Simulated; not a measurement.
Rows from a G0W0 calculation on SnSeS (1T monolayer) (G0W0 on PBE, plane waves, PAW; PAW set soft_1; 6×6×1 mesh, 175 empty bands, screening to 36 eV, PAW set soft_1 files), in eV. Spin-orbit coupling is left out.

| row | k | band | start | Σx | Σc at the solution | Vxc |
| --- | --- | --- | --- | --- | --- | --- |
| A | (0.000, -0.500, 0.000) | v1 | -6.598 | -17.641 | 2.105 | -15.314 |
| B | Γ | c1 | -4.424 | -11.086 | -2.611 | -14.620 |
| C | (0.000, -0.500, 0.000) | c1 | -5.216 | -10.649 | -2.472 | -14.001 |
| D | Γ | v1 | -6.152 | -17.627 | 1.894 | -15.557 |
| E | Γ | c2 | -2.835 | -8.168 | -3.406 | -12.382 |
| F | (0.000, -0.500, 0.000) | c2 | -1.929 | -7.656 | -3.510 | -11.979 |

Q: Give the quasiparticle energies and the shift of each level.

The quasiparticle equation reads E = start + Σx + Σc(E) − Vxc.

| row | E (eV) | shift (eV) |
| --- | --- | --- |
| A | -6.819 | −0.221 |
| B | -3.500 | +0.924 |
| C | -4.335 | +0.881 |
| D | -6.328 | −0.176 |
| E | -2.027 | +0.808 |
| F | -1.117 | +0.813 |

Limits: not at the basis limit; coarse mesh for a sheet; no spin-orbit coupling.

Cost of the run (G0W0, PBE, SnSeS, 3 atoms, k-mesh 6×6×1, cutoff 420 eV, 175 empty bands, screening cutoff 36 eV, contour deformation): 62 s of wall time on 4 threads of Arm Neoverse V1, shared host.

[Runs of the session that timed out or met a known fault of the program may be left out.]

[Cells called generated may have been cut or substituted from an entry of the Crystallography Open Database or the Materials Project.]

[Hosts, paths, dates, database ids (printed as entryN), source tags and the programs' standing remarks are cut or masked in the printed files.]
